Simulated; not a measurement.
# PtS2 (P-3m1): modes against uniaxial strain along c

Wanted: the shifts of the zone-centre modes of PtS2 (P-3m1) with strain.

Program: an electronic-structure code. Level of theory: DFT PBE+D3(BJ), scalar-relativistic, plane waves, PAW; PAW set soft_1. Results are calculated unless marked as measured.

## Step 1: Set-up

It takes space group P-3m1 (No. 164, trigonal). Conventional cell: a = 3.543 Å, b = 3.543 Å, c = 5.039 Å, α = 90.00°, β = 90.00°, γ = 120.00°. Nearest to S lie 3 Pt at 2.34 Å. Nearest to Pt lie 6 S at 2.34 Å. Farther neighbours and most contacts between anions are not listed.

## Step 2: A rough relaxation first

A rough relaxation comes first, because large forces or stress need no tight tolerances yet.

Input file input.yaml:

```yaml
crystal:
  lattice:
    - [3.5432, 0.0, 0.0]
    - [-1.7716, 3.0685012107, 0.0]
    - [0.0, 0.0, 5.0388]
  atoms:
    - { symbol: S, position: [0.33333333, 0.66666667, 0.227] }
    - { symbol: S, position: [0.66666667, 0.33333333, 0.773] }
    - { symbol: Pt, position: [0.0, 0.0, 0.0] }
kpoints:
  mp_grid: { grid: [6, 6, 4] }
hamiltonian:
  xc: pbe
  dispersion: d3bj
  pseudopotentials: { kind: paw, paw: { folder: soft_1 } }
scf:
  occupations: { method: gaussian, width: 0.1 }
output:
  forces: true
  stress: true
  eigenvalues: true
relax:
  adjacent_minimum: "off"
  f_tol: 0.05
  max_steps: 80
  cell: { stress_tol: 0.5 }
```

The run is started by

```sh
dft run input.yaml --threads 4 --pin off --max-ram 10240MiB --backend cpu --events-out ev --progress --plain --runs-dir out
```

Numbers of over 12 decimals in the logs are rounded to 6 here.

Log:

```text
The last accepted step is kept in <dir> (removed where the run ends without a failure and the disk answers)
Engine: dft, aarch64-unknown-linux-gnu
Pseudopotentials: kind: paw
Pseudopotential: S, paw, valence charge 6, recommended cutoff 420 eV (normal), soft_1/S.paw
Pseudopotential: Pt, paw, valence charge 18, recommended cutoff 420 eV (normal), soft_1/Pt.paw
Functional definition: PBE
[...]
cell:  # Å, volume = 52.7524 Å³
    - [3.577977, 0, 1.2033524221587009e-17]
    - [-1.788989, 3.098619, -6.016762110793503e-18]
    - [1.7112926689891674e-17, 0, 4.758134]
  atoms:
    - { symbol: S, position: [0.333333, 0.666667, 0.254602] }
    - { symbol: S, position: [0.666667, 0.333333, 0.745398] }
    - { symbol: Pt, position: [0, 0, -5.164097034939292e-19] }
[key lines of the parts left out:]
SCF converged after 6 iterations
Free energy (F): -14331.151683 eV
Fermi energy:    12.125861 eV
P = ⅓ Tr σ = -0.2158 GPa (-2.158 kbar)
```

Wall time 2.9 s (4 threads of Arm Neoverse V1, shared host); peak memory 0.33 GiB; 9.6 s of CPU time.

The steps of the relaxation:

| step | energy less that of the first step (eV) | largest force component (eV/Å) | pressure (GPa) | volume (Å³) |
| --- | --- | --- | --- | --- |
| 1 | 0.0000 | 1.2926 | 7.80 | 54.78 |
| 2 | -0.1164 | 0.2903 | 0.78 | 51.90 |
| 3 | -0.1359 | 0.0438 | -0.80 | 53.24 |
| 4 | -0.1374 | 0.0102 | -0.21 | 52.75 |
| 5* | -0.1369 | 0.0102 | -0.22 | 52.75 |

Relaxation steps marked * repeat the geometry before them on a plane-wave basis chosen anew for their cell, so energy and pressure can jump there.

The run keeps the 12 symmetry operations that it works with, so distortions that break them were not tested.

| conventional cell, symmetrised | before | after | change |
| --- | --- | --- | --- |
| a (Å) | 3.543 | 3.578 | +1.0 % |
| b (Å) | 3.543 | 3.578 | +1.0 % |
| c (Å) | 5.039 | 4.758 | -5.6 % |
| volume (Å³/atom) | 18.26 | 17.58 | -3.7 % |

The atoms that moved most (Å, as changes of fractional coordinates times the final cell):

```csv
atom,dx,dy,dz,length
S2,0.000,0.000,-0.131,0.131
S1,0.000,0.000,0.131,0.131
```

Final coordinates:

```xyz
3
Lattice="3.5780 0.0000 0.0000 -1.7890 3.0986 0.0000 0.0000 0.0000 4.7581" Properties=species:S:1:pos:R:3 pbc="T T T"
S     0.0000    2.0657    1.2114
S     1.7890    1.0329    3.5467
Pt    0.0000    0.0000    0.0000
```

A gap read on the k-mesh alone can miss the band edges.

This step gave:

```yaml
pressure: -0.2158 GPa
volume_per_atom: 17.58 Å³
gap_on_the_k_mesh: 0.2084 eV
```

In this step the volume went from 18.26 to 17.58 Å³/atom.

## Step 3: Relaxation

The cell and atoms are relaxed, since residual forces and stress would shift the frequencies.

Input file input.yaml:

```yaml
crystal:
  lattice:
    - [3.5779774365, 0.0, 0.0]
    - [-1.7889887182, 3.0986193542, 0.0]
    - [0.0, 0.0, 4.7581335468]
  atoms:
    - { symbol: S, position: [0.3333333333, 0.6666666667, 0.2546022711] }
    - { symbol: S, position: [0.6666666667, 0.3333333333, 0.7453977289] }
    - { symbol: Pt, position: [0.0, 0.0, 0.0] }
kpoints:
  mp_grid: { grid: [12, 12, 8] }
hamiltonian:
  xc: pbe
  dispersion: d3bj
  pseudopotentials: { kind: paw, paw: { folder: soft_1 } }
scf:
  occupations: { method: gaussian, width: 0.01 }
output:
  forces: true
  stress: true
  eigenvalues: true
  write_density: true
  write_potential: true
  elf: true
  volumetric_format: npy
relax:
  adjacent_minimum: "off"
  f_tol: 0.005
  max_steps: 80
  cell: { stress_tol: 0.05 }
```

Log:

```text
[...]
Crystal: 3 atoms, lattice volume = 52.752 Å³
Basis set: ecut = 420 eV, 1005 PW (Γ), exchange–correlation on 48×48×64 points (8 copies of the dense FFT grid, shifted against one another)
Bands: 19, of which v1, the nominal top of the filled ones, is band 15 counted from 1 (14 counted from 0)
Symmetry: 12 space group operations
[...]
k-points: 131 of 1152
[...]
SCF iter   1: F=—  HF=-14331.680248 eV  |F-HF|=—  |Δ(HF+E_count)|=         —  Δρ=7.83e-2  dr2=2.86e0  ethr=3.10e-3  ⟨swp⟩=6.5  Hψ=13995  notcnv=0
[...]
SCF iter   7: F=-14331.157464 eV  HF=-14331.157464 eV  |F-HF|=4.89e-8  |Δ(HF+E_count)|=   1.70e-6  Δρ=7.15e-6  dr2=2.77e-8  ethr=3.33e-10  ⟨swp⟩=12.6  Hψ=21289  notcnv=0
SCF 1 converged in 7 iterations: F = -14331.157464 eV  dr2 = 2.77e-8
[...]
relax step   1: F+E_penalty+E_count = -14331.15746372 eV  Δ(F+E_penalty+E_count) = +0.000e0 eV  max|allowed force component| = 8.123e-3 eV/Å  Δτ_max = 0.0000 Å  P = -0.279 GPa  Ω = 52.752 Å³  (7 SCF iters, dr2 threshold 1.00e-7 eV, accepted)
Crystal: 3 atoms, lattice volume = 52.216 Å³
Basis set: ecut = 420 eV, 993 PW (Γ), exchange–correlation on 48×48×64 points (8 copies of the dense FFT grid, shifted against one another)
[...]
SCF iter   6: F=-14331.159075 eV  HF=-14331.159075 eV  |F-HF|=8.73e-10  |Δ(HF+E_count)|=   6.29e-9  Δρ=1.20e-6  dr2=8.53e-10  ethr=2.79e-11  ⟨swp⟩=6.9  Hψ=16055  notcnv=0
SCF 2 converged in 6 iterations: F = -14331.159075 eV  dr2 = 8.53e-10
relax step   2: F+E_penalty+E_count = -14331.15907513 eV  Δ(F+E_penalty+E_count) = -1.611e-3 eV  max|allowed force component| = 2.552e-3 eV/Å  Δτ_max = 0.0115 Å  P = +0.013 GPa  Ω = 52.216 Å³  energy of the carried Pulay correction = +1.627e-4 eV  (6 SCF iters, dr2 threshold 3.00e-7 eV, accepted)
Crystal: 3 atoms, lattice volume = 51.742 Å³
[...]
SCF iter   6: F=-14331.159694 eV  HF=-14331.159694 eV  |F-HF|=3.82e-10  |Δ(HF+E_count)|=   1.04e-8  Δρ=1.71e-6  dr2=2.30e-9  ethr=8.47e-11  ⟨swp⟩=7.1  Hψ=16459  notcnv=0
SCF 3 converged in 6 iterations: F = -14331.159694 eV  dr2 = 2.30e-9
relax step   3: F+E_penalty+E_count = -14331.15969378 eV  Δ(F+E_penalty+E_count) = -6.186e-4 eV  max|allowed force component| = 2.231e-2 eV/Å  Δτ_max = 0.0086 Å  P = +0.068 GPa  Ω = 51.742 Å³  energy of the carried Pulay correction = +3.078e-4 eV  (6 SCF iters, dr2 threshold 2.34e-7 eV, accepted)
[...]
relax step   4: F+E_penalty+E_count = -14331.15979776 eV  Δ(F+E_penalty+E_count) = -1.040e-4 eV  max|allowed force component| = 5.912e-3 eV/Å  Δτ_max = 0.0001 Å  P = -0.015 GPa  Ω = 51.841 Å³  energy of the carried Pulay correction = +2.774e-4 eV  (6 SCF iters, dr2 threshold 1.46e-7 eV, accepted)
[...]
relax step   5: F+E_penalty+E_count = -14331.15979651 eV  Δ(F+E_penalty+E_count) = +1.254e-6 eV  max|allowed force component| = 7.041e-4 eV/Å  Δτ_max = 0.0008 Å  P = -0.000 GPa  Ω = 51.855 Å³  energy of the carried Pulay correction = +2.729e-4 eV  (6 SCF iters, accepted)
[...]
SCF iter   1: F=—  HF=-14331.159570 eV  |F-HF|=—  |Δ(HF+E_count)|=         —  Δρ=3.96e-5  dr2=1.48e-7  ethr=4.34e-7  ⟨swp⟩=3.7  Hψ=21414  notcnv=0
eigensolver tolerance schedule: the retry pair's looser diagonalisation over-reported the residual by 881.11 of it (diagonalisation noise at 0.14 of the residual, at the tolerance the schedule requests for it); recorded, not acted on — ethr = c·dr2/N_el stays at c = 1.0e-1
[...]
SCF iter   2: F=—  HF=-14331.159543 eV  |F-HF|=—  |Δ(HF+E_count)|=   2.63e-5  Δρ=2.04e-5  dr2=3.27e-8  ethr=4.92e-10  ⟨swp⟩=3.6  Hψ=5823  notcnv=0
[...]
SCF iter   6: F=-14331.159543 eV  HF=-14331.159543 eV  |F-HF|=7.28e-12  |Δ(HF+E_count)|=  3.64e-12  Δρ=1.18e-8  dr2=1.20e-13  ethr=1.00e-12  ⟨swp⟩=5.0  Hψ=11085  notcnv=0
SCF 6 converged in 6 iterations: F = -14331.159543 eV  dr2 = 1.20e-13
relax step   6: F+E_penalty+E_count = -14331.15954329 eV  Δ(F+E_penalty+E_count) = +2.532e-4 eV  max|allowed force component| = 7.681e-4 eV/Å  Δτ_max = 0.0000 Å  P = +0.001 GPa  Ω = 51.855 Å³  stress off target by 2.82e-3 GPa  SCF on the basis re-selected at this cell (its energy is not comparable with the rows above)  (6 SCF iters)
[...]
SCF converged after 6 iterations
Free energy (F): -14331.159543 eV
[...]
Internal energy: -14331.159543 eV  (E = F + TS)
E sigma→0 (E₀):  -14331.159543 eV
Fermi energy:    12.512888 eV
[...]
--- Forces (eV/Å), atoms counted from 1 ---
  atom   1  S     -0.00000000    -0.00000000     0.00076813
  atom   2  S      0.00000000     0.00000000    -0.00076813
  atom   3  Pt     0.00000000    -0.00000000     0.00000000
  max |Σ_I F_I| component: 2.17e-19 eV/Å
--- Stress (GPa, compression-positive) ---
        0.002374      -0.000000      -0.000000
       -0.000000       0.002374       0.000000
       -0.000000       0.000000      -0.002818
  P = ⅓ Tr σ = 0.0006 GPa (0.006 kbar)
--- Band table (eV; the first three rows and the last of 131) ---
  k-point 0: bands = [... 11 lower, 9.9526, 10.8349, 10.8349, 12.4857, 13.5988, 13.5988, 16.0318, 17.4210]
  k-point 1: bands = [... 11 lower, 9.9159, 10.7458, 10.7458, 12.1886, 13.7536, 13.7536, 16.2040, 17.7291]
  k-point 2: bands = [... 11 lower, 9.7659, 10.5506, 10.5506, 11.5623, 14.1265, 14.1265, 16.6908, 18.3978]
  k-point 130: bands = [... 11 lower, 7.7937, 8.6335, 9.8787, 9.8787, 14.4276, 14.4276, 19.1041, 19.8683]
--- Relaxed structure (5 steps of the walk, 5 accepted, 1 SCFs on fresh bases) ---
[...]
cell:  # Å, volume = 51.8555 Å³
    - [3.583086, -2.8908841195000815e-11, -4.866486062507633e-18]
    - [-1.791543, 3.103043, 2.4332430312538117e-18]
    - [-6.471642429253312e-18, 0, 4.663903]
  atoms:
    - { symbol: S, position: [0.333333, 0.666667, 0.258645] }
    - { symbol: S, position: [0.666667, 0.333333, 0.741355] }
    - { symbol: Pt, position: [0, 0, 0] }
```

Wall time 13 s (4 threads); peak memory 0.43 GiB; 48 s of CPU time.

The steps of the relaxation:

| step | energy less that of the first step (eV) | largest force component (eV/Å) | pressure (GPa) | volume (Å³) |
| --- | --- | --- | --- | --- |
| 1 | 0.0000 | 0.0081 | -0.28 | 52.75 |
| 2 | -0.0016 | 0.0026 | 0.01 | 52.22 |
| 3 | -0.0022 | 0.0223 | 0.07 | 51.74 |
| 4 | -0.0023 | 0.0059 | -0.02 | 51.84 |
| 5 | -0.0023 | 0.0007 | 0.00 | 51.86 |
| 6* | -0.0021 | 0.0008 | 0.00 | 51.86 |

Relaxation steps marked * repeat the geometry before them on a plane-wave basis chosen anew for their cell, so energy and pressure can jump there.

The run keeps the 12 symmetry operations that it works with, so distortions that break them were not tested.

```csv
"conventional cell, symmetrised",before,after,change
a (Å),3.578,3.583,+0.1 %
b (Å),3.578,3.583,+0.1 %
c (Å),4.758,4.664,-2.0 %
volume (Å³/atom),17.58,17.29,-1.7 %
```

The atoms that moved most (Å, as changes of fractional coordinates times the final cell):

```
atom     dx     dy      dz  length
  S1  0.000  0.000   0.019   0.019
  S2  0.000  0.000  -0.019   0.019
```

Final coordinates:

```xyz
3
Lattice="3.5831 0.0000 0.0000 -1.7915 3.1030 0.0000 0.0000 0.0000 4.6639" Properties=species:S:1:pos:R:3 pbc="T T T"
S     0.0000    2.0687    1.2063
S     1.7915    1.0343    3.4576
Pt    0.0000    0.0000    0.0000
```

Numbers from this step:

```yaml
pressure: 6.43e-4 GPa
volume_per_atom: 17.29 Å³
gap_on_the_k_mesh: 0.05737 eV
```

ELF in the ac plane at fractional y = 0.333, with atoms of S within 0.2 Å of it. It is the smooth field of the valence electrons, not physical close to the nuclei.

Ten even steps from '_' (0.02) to '@' (0.93), each cell a mean:
```
::------::::==++********==--
--::----::==**####**######++
--::::::--++%%%%**--==##%%##
==::::::--**%%##::____++%%%%
++::....--**%%**..____==%%%%
==..__..--**%%%%++::--##%%%%
::______..++%%@@@@@@@@@@@@##
..________--**@@@@@@@@@@%%==
____..____..--##%%@@@@##++::
..--==--::..__::==++++--..__
--++**++==::____......____..
++**####++--..____________::
++##%%##**==::__________..--
++######**==::__________..--
++******++--::__________..--
--======--::..__________..::
::::----::::..............::
::::----::::::::------::::::
```
Columns run along a (3.6 Å), rows up along c (4.7 Å). Atoms in or near the plane, at fractional coordinates: S at (0.67, 0.74).

Valence density in the ac plane at fractional y = 0.333, with atoms of S within 0.2 Å of it. It is the smooth field of the valence electrons, not physical close to the nuclei.

Values in e/Å³, 18 rows by 14 columns, each cell a mean:
```
0.4 0.5 0.6 0.6 0.5 0.4 0.4 0.4 0.5 0.5 0.5 0.5 0.4 0.4
0.4 0.4 0.5 0.4 0.4 0.4 0.5 0.7 0.8 0.9 0.9 0.8 0.6 0.5
0.4 0.3 0.3 0.3 0.3 0.4 0.7 1.0 1.0 0.9 1.0 1.0 0.8 0.5
0.3 0.2 0.2 0.2 0.3 0.5 0.8 1.1 0.8 0.4 0.6 1.0 1.0 0.6
0.3 0.2 0.1 0.1 0.2 0.4 0.8 1.1 0.7 0.3 0.5 1.0 0.9 0.6
0.2 0.1 0.1 0.1 0.2 0.3 0.6 1.0 1.0 0.8 0.9 1.1 0.9 0.5
0.1 0.1 0.1 0.1 0.1 0.2 0.4 0.8 1.1 1.2 1.2 0.9 0.6 0.3
0.1 0.1 0.1 0.1 0.1 0.2 0.3 0.5 0.7 0.8 0.8 0.6 0.4 0.2
0.1 0.1 0.1 0.1 0.1 0.1 0.2 0.3 0.4 0.4 0.4 0.3 0.2 0.1
0.1 0.1 0.1 0.1 0.1 0.1 0.1 0.1 0.1 0.2 0.1 0.1 0.1 0.1
0.2 0.2 0.2 0.2 0.2 0.1 0.1 0.1 0.1 0.1 0.1 0.1 0.1 0.1
0.2 0.3 0.3 0.3 0.3 0.2 0.1 0.1 0.1 0.0 0.0 0.1 0.1 0.1
0.3 0.4 0.5 0.5 0.4 0.2 0.1 0.1 0.0 0.0 0.0 0.1 0.1 0.2
0.4 0.5 0.6 0.6 0.4 0.3 0.2 0.1 0.1 0.0 0.0 0.1 0.1 0.2
0.4 0.5 0.6 0.6 0.5 0.3 0.2 0.1 0.1 0.0 0.1 0.1 0.1 0.2
0.4 0.6 0.7 0.6 0.5 0.3 0.2 0.1 0.1 0.1 0.1 0.1 0.2 0.2
0.4 0.6 0.7 0.7 0.5 0.3 0.2 0.2 0.1 0.1 0.1 0.1 0.2 0.3
0.5 0.6 0.7 0.7 0.5 0.4 0.3 0.2 0.2 0.2 0.2 0.2 0.2 0.3
```
Columns run along a (3.6 Å), rows up along c (4.7 Å). Atoms in or near the plane, at fractional coordinates: S at (0.67, 0.74).

Electrostatic potential energy in the ac plane at fractional y = 0.333, with atoms of S within 0.2 Å of it. With pseudopotentials it is smooth inside the atoms' cores, unlike the true potential.

Ten even steps from '_' (-30 eV) to '@' (16 eV), each cell a mean:
```
%%######%%%%%%%%######%%%%%%
%%%%%%%%%%%%%%**==----++##%%
%%%%%%%%%%%%##--______..++%%
@@@@@@@@@@%%++____..____--##
@@@@@@@@@@%%++____::..__::##
@@@@@@@@@@%%**..________==##
@@@@@@@@@@@@%%++::__..--##%%
@@@@@@@@@@@@@@%%**++**##%%@@
@@@@@@@@@@@@@@@@@@%%%%@@@@@@
@@@@@@@@@@@@@@@@@@@@@@@@@@@@
@@@@@@@@@@@@@@@@@@@@@@@@@@@@
@@@@%%%%@@@@@@@@@@@@@@@@@@@@
@@%%%%%%%%@@@@@@@@@@@@@@@@@@
%%%%%%%%%%@@@@@@@@@@@@@@@@@@
%%%%%%%%%%@@@@@@@@@@@@@@@@@@
%%%%####%%%%@@@@@@@@@@@@@@@@
%%######%%%%@@@@@@@@@@@@@@@@
%%######%%%%@@@@@@@@@@@@@@%%
```
Columns run along a (3.6 Å; values clipped at the 3rd and 97th percentile), rows up along c (4.7 Å). Atoms in or near the plane, at fractional coordinates: S at (0.67, 0.74).

In this step the volume went from 17.58 to 17.29 Å³/atom.

## Step 4: Tight relaxation

Phonons need small forces and stress, so the relaxation is finished with tight tolerances on 12×12×8 k points.

input.yaml, the sections that differ from step 3:

```yaml
crystal:
  lattice:
    - [3.5830859634, 0.0, 0.0]
    - [-1.7915429817, 3.1030434682, 0.0]
    - [0.0, 0.0, 4.6639029698]
  atoms:
    - { symbol: S, position: [0.3333333333, 0.6666666667, 0.2586451416] }
    - { symbol: S, position: [0.6666666667, 0.3333333333, 0.7413548584] }
    - { symbol: Pt, position: [0.0, 0.0, 0.0] }
output:
  forces: true
  stress: true
  eigenvalues: true
relax:
  adjacent_minimum: "off"
  f_tol: 0.001
  max_steps: 60
  cell: { stress_tol: 0.01 }
# kpoints, hamiltonian, scf: as in step 3
```

Log:

```text
[...]
Crystal: 3 atoms, lattice volume = 51.855 Å³
Basis set: ecut = 420 eV, 993 PW (Γ), exchange–correlation on 48×48×64 points (8 copies of the dense FFT grid, shifted against one another)
Bands: 19, of which v1, the nominal top of the filled ones, is band 15 counted from 1 (14 counted from 0)
Symmetry: 12 space group operations
[...]
k-points: 131 of 1152
[...]
--- Relaxed structure (1 steps of the walk, 1 accepted, 1 SCFs on fresh bases) ---
[...]
cell:  # Å, volume = 51.8555 Å³
    - [3.583086, 0.0, 0.0]
    - [-1.791543, 3.103043, 0.0]
    - [0.0, 0.0, 4.6639029698]
  atoms:
    - { symbol: S, position: [0.333333, 0.666667, 0.2586451416] }
    - { symbol: S, position: [0.666667, 0.333333, 0.7413548584] }
    - { symbol: Pt, position: [0.0, 0.0, 0.0] }
[key lines of the parts left out:]
SCF converged after 8 iterations
Free energy (F): -14331.159543 eV
Fermi energy:    12.512888 eV
P = ⅓ Tr σ = 0.0006 GPa (0.006 kbar)
```

Run time: 4.8 s. Hardware: 4 threads; peak memory 0.42 GiB; 18 s of CPU time.

Little changed from the start: no atom moved by 0.005 Å and no cell edge by 0.1 %.

The largest force component left is 0.77 meV/Å and the pressure is 0.001 GPa, within the tolerances set. The cell now holds 17.29 Å³/atom.

(Part 1 of 2 ends here.)

[Logs are printed without paths, hosts, clocks, repeated set-up lines and the standing remarks that a program may print on its own settings, such as how far it seeks lower states.]

[Hosts, paths, dates, database ids (printed as entryN), source tags and the programs' standing remarks are cut or masked in the printed files.]
